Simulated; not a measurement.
# Scatterers in a Rh chain started as a zigzag, part 2 of 4

Wanted: T(E), conductance and thermopower of the chain with each of a few defects.

DFT RPBE, plane waves, PAW; relaxation of a chain's period (the session's first sound run).

So far. Step 2 (The relaxed wire): The cell's length comes to 2.579 Å with an absolute moment of 2.95 μB a cell. That is -46 % against the start, more than a small adjustment.

## (3) Bands of the perfect wire

This step: DFT RPBE, plane waves, PAW; channels and complex bands of a perfect chain.

At the relaxed period the Bloch states of the perfect chain are found at each energy: those that move forward count the open channels, and those that decay describe how a disturbance dies away inside the wire itself. An energy step of 0.035 eV is under the 0.039 eV that the program asks for its thermal average at 300 K.

File input.yaml:

```yaml
crystal:
  lattice:
    - [9.0, 0.0, 0.0]
    - [0.0, 7.5, 0.0]
    - [0.0, 0.0, 2.5785587089]
  atoms:
    - { symbol: Rh, position: [0.380537075, 0.5, 0.0], spin: 1.23 }
    - { symbol: Rh, position: [0.619462925, 0.5, 0.5], spin: 1.23 }
magnetization:
  spin_polarized: true
kpoints:
  mp_grid: { grid: [1, 1, 32] }
scf:
  occupations: { method: fermi_dirac, width: 0.05 }
hamiltonian:
  xc: rpbe
output:
  transmission:
    e_range: [-2, 2]
    de: 0.035
    kmesh: [1, 1]
    reduced_basis: true
    leads: [[0, 0]]
```

Run with:

```
> dft run input.yaml --threads 4 --pin off --max-ram 8192MiB --backend cpu --events-out ev --progress --plain --runs-dir out
```

Numbers of over 12 decimals in the logs are rounded to 6 here.

The log of the run:

```text
[...]
Crystal: 2 atoms, lattice volume = 174.053 Å³
Basis set: ecut = 420 eV, 3407 PW (Γ)
Bands: 23, of which v1, the nominal top of the filled ones, is band 17 counted from 1 (16 counted from 0)
Symmetry: 8 space group operations
[...]
k-points: 17 of 32
[...]
Starting moments: Σ|m| = 2.46 μB on 2 of 2 sites
[...]
SCF iter   1: F=—  HF=-12816.890042 eV  |F-HF|=—  |Δ(HF+E_count)|=         —  Δρ=1.67e-2 (↑1.24e-2 ↓1.67e-2)  dr2=2.29e0  dr2_m=7.26e-2  M=2.728 μB ∫|m|=2.731 μB  β_m=0.30  ethr=3.10e-3  ⟨swp⟩=6.1  Hψ=3549  notcnv=0
[...]
SCF iter   9: F=-12816.291502 eV  HF=-12816.291502 eV  |F-HF|=7.93e-10  |Δ(HF+E_count)|=   6.22e-8  Δρ=3.01e-6 (↑1.00e-6 ↓3.01e-6)  dr2=7.97e-9  dr2_m=4.15e-9  M=2.860 μB ∫|m|=2.893 μB  ethr=1.30e-10  ⟨swp⟩=3.6  Hψ=2926  notcnv=0
SCF 1 converged in 9 iterations: F = -12816.291502 eV  dr2 = 7.97e-9
[...]
transmission: 8 of 48 steps passed
transmission: 12 of 48 steps passed
[...]
transmission: 48 of 48 steps passed
SCF converged after 9 iterations
Magnetization: 2.8604 μB (18.4302 up, 15.5698 down)
Absolute magnetization: 2.8930 μB (∫|ρ↑−ρ↓|, with the PAW one-centre terms)
[...]
Per-site moments (μB) at R_I (Å): [(1.211940, 1.034230), (1.211940, 1.034230)]
Free energy (F): -12816.291502 eV
[...]
Internal energy: -12816.253200 eV  (E = F + TS)
E sigma→0 (E₀):  -12816.272351 eV
Entropy (-TS):   -0.038302 eV (-19.151 meV/atom)
Fermi energy:    -0.208633 eV
[...]
--- Band table (eV; the first three rows and the last of 34) ---
  k-point 0 ↑: bands = [... 13 lower, -1.9873, -1.4784, -1.3586, -0.7666, -0.3118, -0.0782, 0.3888, 1.9661, ... 2 higher]
  k-point 1 ↑: bands = [... 13 lower, -2.0460, -1.4552, -1.3785, -0.7757, -0.3665, -0.0344, 0.3099, 2.0262, ... 2 higher]
  k-point 2 ↑: bands = [... 13 lower, -2.1079, -1.4404, -1.4063, -0.7985, -0.5147, 0.0888, 0.1119, 2.1918, ... 2 higher]
  k-point 16 ↓: bands = [... 13 lower, -0.3152, -0.1984, -0.1984, 0.4764, 0.4764, 4.4198, 4.4198, 7.2770, ... 2 higher]
--- Transmission ---
  basis      : 595 plane waves across, 4 finite elements along
  points     : 1, standing for a mesh of 1 x 1
  filling    : by the input's occupations and mesh, since the crystals that have channels conduct as metals do. If one of these is a semiconductor, that mesh has misplaced its level
  energies   : 115 from -2.000000 to 1.990000 eV about the Fermi level, 0.035000 eV apart; the leads are filled to 0.000000 eV, and channels, transmission and decay are at -0.005000 eV
  crystal 0  : Rh2, at the sites [0, 0], period 2.5786 Å: whole cells are its period
    offset         : up to 0.0000 Å between an atom of the period and one for which it stands
    filled         : 4.9 meV under the level at which it is neutral
    channels       : 2.000000e0 up, 6.000000e0 down
    conductance    : 4.6021e14 S/m² at 300 K; may be off by some 0.0 % by where its bands' edges are placed, 0.1 % from the distance to neutral
```

The job ended after 54 s (4 threads of Arm Neoverse V2, shared host; peak memory 0.8 GiB; 3.1 min of CPU time).

In the SCF lines HF is the Harris–Foulkes energy and dr2 the Hartree energy of the density residual, in eV; the loop may stop once dr2 is under the threshold and the program's other checks hold. Hψ counts applications of the Hamiltonian.

This step gave:

```
energy at zero smearing                                   : -12816.2724 eV
total moment                                              : 2.860 μB
absolute moment                                           : 2.893 μB
channels at the energy nearest the Fermi level, spin up   : 2
channels at the energy nearest the Fermi level, spin down : 6
conductance of the lead as this run defines it            : 4.009 G₀
band gap                                                  : 0 eV
```

Table of open channels of the lead by energy, zero at the Fermi level:

```
energy (eV)  spin up  spin down
     -2.000        4          1
     -1.895        5          3
     -1.790        5          4
     -1.685        4          4
     -1.615        6          4
     -1.510        6          4
     -1.405        6          4
     -1.300        6          4
     -1.195        7          5
     -1.090        6          5
     -0.985        6          4
     -0.915        6          4
     -0.810        4          4
     -0.705        6          4
     -0.600        6          6
     -0.495        5          6
     -0.390        5          6
     -0.285        5          7
     -0.215        5          7
     -0.110        3          7
     -0.005        2          6
      0.100        2          6
      0.205        3          6
      0.310        3          6
      0.415        3          6
      0.485        3          6
      0.590        3          5
      0.695        2          5
      0.800        2          4
      0.905        2          4
      1.010        2          3
      1.115        2          3
      1.185        2          3
      1.290        2          3
      1.395        2          3
      1.500        2          3
      1.605        2          2
      1.710        2          2
      1.815        2          2
      1.885        2          2
```

Spin up; the slowest values at each energy, most degenerate partners merged, listed up to 1.5 1/Å. The Im kz of the slowest decaying states by energy, zero at the Fermi level:

```
energy (eV)  decay 1 (Å⁻¹)  decay 2 (Å⁻¹)  decay 3 (Å⁻¹)  decay 4 (Å⁻¹)
     -2.000          0.159          0.239          0.353          0.815
     -1.790          0.163          0.334          0.742           1.07
     -1.615          0.110          0.308          0.667           1.02
     -1.405          0.124          0.275          0.553          0.944
     -1.195          0.240          0.406          0.847           1.15
     -0.985          0.190          0.242          0.312          0.692
     -0.810          0.115          0.128          0.285          0.434
     -0.600          0.261          0.410          0.458           1.08
     -0.390          0.231          0.250          0.538          0.623
     -0.215          0.197          0.315          0.614          0.706
     -0.005         0.0980          0.129          0.203          0.364
      0.205          0.164          0.282          0.400          0.741
      0.415          0.200          0.339          0.429          0.788
      0.590          0.218          0.377          0.448          0.821
      0.800          0.110          0.231          0.416          0.468
      1.010          0.145          0.235          0.449          0.484
      1.185          0.160          0.233          0.474          0.496
      1.395          0.166          0.222          0.501          0.507
      1.605          0.162          0.202          0.515          0.525
      1.815          0.145          0.170          0.521          0.547
```

Spin down; the slowest values at each energy, most degenerate partners merged, listed up to 1.5 1/Å. Im kz of the slowest decaying states against energy, zero at the Fermi level:

```
energy (eV)  decay 1 (Å⁻¹)  decay 2 (Å⁻¹)  decay 3 (Å⁻¹)  decay 4 (Å⁻¹)
     -2.000         0.0200          0.143          0.226          0.412
     -1.790          0.253          0.259          0.497          0.946
     -1.615          0.291          0.319          0.408          0.909
     -1.405          0.266          0.298          0.355          0.859
     -1.195          0.282          0.361          0.803           1.13
     -0.985         0.0326          0.242          0.349          0.737
     -0.810          0.123          0.182          0.330          0.672
     -0.600          0.156          0.300          0.574          0.990
     -0.390          0.134          0.263          0.443          0.923
     -0.215          0.224          0.321          0.853           1.04
     -0.005          0.153          0.170          0.258          0.736
      0.205          0.185          0.227          0.436          0.984
      0.415          0.190          0.332          0.407          0.955
      0.590          0.141          0.176          0.508          0.518
      0.800          0.125          0.287          0.595          0.641
      1.010         0.0141          0.228          0.340          0.662
      1.185          0.107          0.282          0.371          0.707
      1.395          0.144          0.333          0.400          0.754
      1.605         0.0660          0.160          0.373          0.423
      1.815         0.0993          0.161          0.408          0.442
```

By hand: the program gives 4.6021 × 10^14 S/m² over the cell's cross-section of 67.50 Å² = 6.750 × 10^-19 m², so one cell conducts 3.106 × 10^-4 S. Divided by G0 = 2e²/h = 7.748 × 10^-5 S this is 4.01 G0, a resistance of 3.22 kΩ.

At the computed energy nearest the Fermi level there are 2 spin-up and 6 spin-down channels, and the thermal average gives 4.01 G₀.

## (4) Relaxation of the scattering region

This step: DFT RPBE, plane waves, PAW; relaxation of a junction in a chain, ends held.

System of this step: Rh chain started as a zigzag, one Rh replaced by Si. The cell holds 14 atoms: 13 Rh and 1 Si. Cell: a = 9.000 Å, b = 7.500 Å, c = 18.050 Å, α = 90.0°, β = 90.0°, γ = 90.0°. Regions: held atoms, 12 atoms (12 Rh); free atoms, 2 atoms (1 Si and 1 Rh). Vacuum lies along a and b. The structure's axis is c.

2 atoms at the defect are free to relax, while 12 stay where the perfect chain has them, so that the ends still repeat as a lead.

File input.yaml:

```yaml
crystal:
  lattice:
    - [9.0, 0.0, 0.0]
    - [0.0, 7.5, 0.0]
    - [0.0, 0.0, 18.0499109622]
  atoms:
    - { symbol: Rh, position: [0.380537075, 0.5, 0.0], spin: 1.23 }
    - { symbol: Rh, position: [0.619462925, 0.5, 0.071428571], spin: 1.23 }
    - { symbol: Rh, position: [0.380537075, 0.5, 0.142857143], spin: 1.23 }
    - { symbol: Rh, position: [0.619462925, 0.5, 0.214285714], spin: 1.23 }
    - { symbol: Rh, position: [0.380537075, 0.5, 0.285714286], spin: 1.23 }
    - { symbol: Rh, position: [0.619462925, 0.5, 0.357142857], spin: 1.23 }
    - { symbol: Si, position: [0.380537075, 0.5, 0.428571429] }
    - { symbol: Rh, position: [0.619462925, 0.5, 0.5], spin: 1.23 }
    - { symbol: Rh, position: [0.380537075, 0.5, 0.571428571], spin: 1.23 }
    - { symbol: Rh, position: [0.619462925, 0.5, 0.642857143], spin: 1.23 }
    - { symbol: Rh, position: [0.380537075, 0.5, 0.714285714], spin: 1.23 }
    - { symbol: Rh, position: [0.619462925, 0.5, 0.785714286], spin: 1.23 }
    - { symbol: Rh, position: [0.380537075, 0.5, 0.857142857], spin: 1.23 }
    - { symbol: Rh, position: [0.619462925, 0.5, 0.928571429], spin: 1.23 }
magnetization:
  spin_polarized: true
kpoints:
  mp_grid: { grid: [1, 1, 4] }
scf:
  occupations: { method: fermi_dirac, width: 0.05 }
hamiltonian:
  xc: rpbe
relax:
  constraints: [{ sites: [0, 1, 2, 3, 4, 5, 8, 9, 10, 11, 12, 13] }]
  f_tol: 0.03
  max_steps: 40
```

The log of the run:

```text
Warning: crystal.symmetry: narrowed to the stabiliser of the relax constraints — unitary ops 4 → 2; lowered at sites 5, 7 (the operations that carried what is held of a site onto what its image site leaves free; the constrained walk keeps no symmetry that its constraints do not admit)
[...]
Crystal: 14 atoms, lattice volume = 1218.369 Å³
Basis set: ecut = 420 eV, 23847 PW (Γ), exchange–correlation on 128×108×250 points (8 copies of the dense FFT grid, shifted against one another)
Bands: 145, of which v1, the nominal top of the filled ones, is band 113 counted from 1 (112 counted from 0)
Symmetry: 2 space group operations
k-points: 3 of 4 (time reversal used)
[...]
Starting moments: Σ|m| = 15.99 μB on 13 of 14 sites
[...]
SCF iter   1: F=—  HF=-83949.179434 eV  |F-HF|=—  |Δ(HF+E_count)|=         —  Δρ=1.58e-2 (↑1.39e-2 ↓1.58e-2)  dr2=1.61e1  dr2_m=4.77e-1  M=16.186 μB ∫|m|=16.346 μB  β_m=0.30  ethr=3.10e-3  ⟨swp⟩=7.0  Hψ=3436  notcnv=0  defer=8
[...]
SCF iter  12: F=-83945.121317 eV  HF=-83945.121324 eV  |F-HF|=7.24e-6  |Δ(HF+E_count)|=   5.74e-6  Δρ=2.50e-5 (↑5.75e-6 ↓2.50e-5)  dr2=9.85e-6  dr2_m=1.84e-6  M=17.646 μB ∫|m|=18.042 μB  ethr=1.65e-9  ⟨swp⟩=1.8  Hψ=2509  notcnv=0
SCF 1 converged in 12 iterations: F = -83945.121317 eV  dr2 = 9.85e-6
[...]
relax step   1: F+E_penalty+E_count = -83945.12131672 eV  Δ(F+E_penalty+E_count) = +0.000e0 eV  max|allowed force component| = 1.524e0 eV/Å  Δτ_max = 0.0000 Å  (12 SCF iters, dr2 threshold 2.25e-5 eV, accepted)
[...]
SCF iter   7: F=-83945.314141 eV  HF=-83945.314198 eV  |F-HF|=5.74e-5  |Δ(HF+E_count)|=   2.15e-5  Δρ=6.24e-5 (↑1.52e-5 ↓6.24e-5)  dr2=7.41e-5  dr2_m=1.08e-5  M=17.559 μB ∫|m|=17.921 μB  ethr=2.23e-8  ⟨swp⟩=2.0  Hψ=2838  notcnv=0
SCF 2 converged in 7 iterations: F = -83945.314141 eV  dr2 = 7.41e-5
[...]
relax step   2: F+E_penalty+E_count = -83945.31414078 eV  Δ(F+E_penalty+E_count) = -1.928e-1 eV  max|allowed force component| = 6.473e-1 eV/Å  Δτ_max = 0.1548 Å  (7 SCF iters, dr2 threshold 1.00e-4 eV, accepted)
SCF iter   1: F=—  HF=-83945.340964 eV  |F-HF|=—  |Δ(HF+E_count)|=         —  Δρ=7.34e-4 (↑7.34e-4 ↓7.13e-4)  dr2=2.05e-2  dr2_m=2.17e-3  M=17.527 μB ∫|m|=17.883 μB  β_m=0.65  ethr=1.04e-4  ⟨swp⟩=4.0  Hψ=2110  notcnv=0  defer=74
[...]
SCF iter   8: F=-83945.338231 eV  HF=-83945.338251 eV  |F-HF|=1.99e-5  |Δ(HF+E_count)|=   1.31e-5  Δρ=3.67e-5 (↑1.03e-5 ↓3.67e-5)  dr2=2.54e-5  dr2_m=3.48e-6  M=17.457 μB ∫|m|=17.802 μB  ethr=3.46e-9  ⟨swp⟩=2.0  Hψ=2821  notcnv=0
SCF 3 converged in 8 iterations: F = -83945.338231 eV  dr2 = 2.54e-5
relax step   3: F+E_penalty+E_count = -83945.33823096 eV  Δ(F+E_penalty+E_count) = -2.409e-2 eV  max|allowed force component| = 1.957e-1 eV/Å  Δτ_max = 0.0980 Å  (8 SCF iters, dr2 threshold 2.62e-5 eV, accepted)
[...]
relax step   4: F+E_penalty+E_count = -83945.34112852 eV  Δ(F+E_penalty+E_count) = -2.898e-3 eV  max|allowed force component| = 5.332e-2 eV/Å  Δτ_max = 0.0291 Å  (10 SCF iters, dr2 threshold 3.50e-6 eV, accepted)
SCF iter   1: F=—  HF=-83945.342361 eV  |F-HF|=—  |Δ(HF+E_count)|=         —  Δρ=1.91e-4 (↑1.05e-4 ↓1.91e-4)  dr2=2.27e-4  dr2_m=1.38e-4  M=17.412 μB ∫|m|=17.759 μB  β_m=0.65  ethr=1.01e-6  ⟨swp⟩=2.5  Hψ=1537  notcnv=0  defer=74
[...]
SCF iter   9: F=-83945.341350 eV  HF=-83945.341350 eV  |F-HF|=7.09e-9  |Δ(HF+E_count)|=  4.51e-10  Δρ=6.43e-7 (↑1.83e-7 ↓6.43e-7)  dr2=8.93e-9  dr2_m=1.20e-9  M=17.407 μB ∫|m|=17.754 μB  ethr=1.02e-11  ⟨swp⟩=2.0  Hψ=2197  notcnv=0
SCF 5 converged in 9 iterations: F = -83945.341350 eV  dr2 = 8.93e-9
relax step   5: F+E_penalty+E_count = -83945.34135010 eV  Δ(F+E_penalty+E_count) = -2.216e-4 eV  max|allowed force component| = 6.004e-3 eV/Å  Δτ_max = 0.0078 Å  (9 SCF iters, accepted)
SCF converged after 9 iterations
Magnetization: 17.4074 μB (121.2037 up, 103.7963 down)
Absolute magnetization: 17.7534 μB (∫|ρ↑−ρ↓|, with the PAW one-centre terms)
[...]
Per-site moments (μB) at R_I (Å): [(1.187236, 1.034230), (1.216051, 1.034230), (1.244149, 1.034230), (1.182826, 1.034230), (1.030830, 1.034230), (0.779607, 0.952539), (-0.020208, 0.950412), (0.760246, 0.950412), (1.004118, 1.034230), (1.183952, 1.034230), (1.243594, 1.034230), (1.218682, 1.034230), (1.187948, 1.034230), (1.201220, 1.034230)]
Free energy (F): -83945.341350 eV
[...]
Internal energy: -83945.060364 eV  (E = F + TS)
E sigma→0 (E₀):  -83945.200857 eV
Entropy (-TS):   -0.280986 eV (-20.070 meV/atom)
Fermi energy:    -0.378720 eV
[...]
--- Forces (eV/Å), atoms counted from 1 ---
  atom   1  Rh     0.05538291     0.00000000    -0.00675548
  atom   2  Rh     0.03551682    -0.00000000     0.05079067
  atom   3  Rh     0.02468281    -0.00000000     0.09576332
  atom   4  Rh    -0.21351839     0.00000000    -0.10731470
  atom   5  Rh    -0.12059915    -0.00000000     0.71255742
  atom   6  Rh     0.26623671    -0.00000000     0.23765927
  atom   7  Si    -0.00006353     0.00000000    -0.00163705
  atom   8  Rh     0.00447549     0.00000000    -0.00600353
  atom   9  Rh     0.11987646     0.00000000    -0.85510526
  atom  10  Rh    -0.21165235    -0.00000000     0.01944573
  atom  11  Rh     0.03367782     0.00000000    -0.07447943
  atom  12  Rh     0.03333460     0.00000000    -0.07888410
  atom  13  Rh     0.06448566    -0.00000000     0.01660372
  atom  14  Rh    -0.09180008     0.00000000    -0.00264074
  max |Σ_I F_I| component: 3.58e-5 eV/Å
--- Relaxed structure (5 steps of the walk, 5 accepted, 0 SCFs on fresh bases) ---
  F+E_penalty+E_count = -83945.34135010 eV   max|allowed force component| = 6.004e-3 eV/Å
  atoms:
    - { symbol: Rh, position: [0.380537, 0.500000, 7.142855156556342e-11] }
    - { symbol: Rh, position: [0.619463, 0.500000, 0.071429] }
    - { symbol: Rh, position: [0.380537, 0.500000, 0.142857] }
    - { symbol: Rh, position: [0.619463, 0.500000, 0.214286] }
    - { symbol: Rh, position: [0.380537, 0.500000, 0.285714] }
    - { symbol: Rh, position: [0.619463, 0.500000, 0.357143] }
    - { symbol: Si, position: [0.408538, 0.500000, 0.429986] }
    - { symbol: Rh, position: [0.624373, 0.500000, 0.498630] }
    - { symbol: Rh, position: [0.380537, 0.500000, 0.571429] }
    - { symbol: Rh, position: [0.619463, 0.500000, 0.642857] }
    - { symbol: Rh, position: [0.380537, 0.500000, 0.714286] }
    - { symbol: Rh, position: [0.619463, 0.500000, 0.785714] }
    - { symbol: Rh, position: [0.380537, 0.500000, 0.857143] }
    - { symbol: Rh, position: [0.619463, 0.500000, 0.928571] }
```

It took 2.1 min on 4 threads; peak memory 2.9 GiB; 7.4 min of CPU time.

The steps of the relaxation:

```
step  energy less that of the first step (eV)  largest force component (eV/Å)
   1                                   0.0000                          1.5243
   2                                  -0.1928                          0.6473
   3                                  -0.2169                          0.1957
   4                                  -0.2198                          0.0533
   5                                  -0.2200                          0.0060
```

The atoms that moved most (Å):

```
atom     dx     dy      dz  length
 Si7  0.252  0.000   0.026   0.253
 Rh8  0.044  0.000  -0.025   0.051
```

Numbers from this step:

- energy at zero smearing: -83945.2009 eV
- total moment: 17.41 μB
- absolute moment: 17.75 μB

Site moment by atom:

```
atom  site moment (μB)
 Rh1              1.19
 Rh2              1.22
 Rh3              1.24
 Rh4              1.18
 Rh5              1.03
 Rh6              0.78
 Si7             -0.02
 Rh8              0.76
 Rh9              1.00
Rh10              1.18
Rh11              1.24
Rh12              1.22
Rh13              1.19
Rh14              1.20
```

The largest force component on a free atom ends at 0.006 eV/Å, under the limit of 0.03. Si ends nearest to Rh at 2.30 Å, Rh at 2.31 Å, Rh at 2.57 Å and Rh at 2.62 Å.

[end of part 2 of 4]

[Logs are printed without paths, hosts, clocks, repeated set-up lines and the standing remarks that a program may print on its own settings, such as how far it seeks lower states.]

[Hosts, paths, dates, database ids (printed as entryN), source tags and the programs' standing remarks are cut or masked in the printed files.]
